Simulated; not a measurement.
# Is the response still linear at 0.4 V/Å? puckered GeSe 3 layers, AA

The dipole of a slab grows in proportion to a weak field along its normal. Does the weak-field slope carry to a strong field?

**Method.** Plane waves with PAW datasets (the program's set soft_2), PBE-D3(BJ); atoms held at their relaxed places, 18 Å of vacuum, dipole correction, cell area 16.78 Å², 10×12 k-points, smearing 0.02585 eV. Without field the slab has a gap of 0.84 eV.

| run | field (V/Å) | dipole (e·Å) |
| --- | --- | --- |
| run 1 | −0.10 | −0.14928 |
| run 2 | −0.05 | −0.07464 |
| run 3 | 0.00 | 0.00000 |
| run 4 | 0.05 | 0.07464 |
| run 5 | 0.10 | 0.14928 |
| run 6 | 0.40 | ? |

**Question.** What value belongs in the row marked “?”, and how far can the other rows tell?

A least-squares line through the 5 rows shown has slope 1.492800 and intercept 0.000000; no row lies more than 0.00001 e·Å off it. A perfect conductor with that slope would be 180.95 × 1.49280 / 16.78 = 16.10 Å thick. At 0.40 it gives 1.492800 × 0.40 + 0.000000 = 0.59712 e·Å, beyond the rows fitted. Rounding and scatter of the rows alone allow about ±0.00002 e·Å there.

The run itself gives 0.59758 e·Å: a miss of +0.00046 e·Å. That is under 1 % of the induced dipole, so the response is still linear.

**Limits.** Ions are held, so this is the electronic response. Of the series that stay linear within 1 %, this collection keeps about one in seven, and it keeps all that bend.

Measured cost of this study's runs, whether or not they are used above (PBE-D3(BJ), GeSe, 12 atoms, cutoff 420 eV), all on 4 threads of Arm Neoverse V1, shared host:

| run | k-mesh | runs | wall time |
| --- | --- | --- | --- |
| cell relaxation | 8×8×1 | 1 | 15 min |
| SCF, bands and DOS | 10×12×1 | 1 | 3.5 min |
| SCF and bands | 10×12×1 | 10 | 3.6 to 3.8 min each |
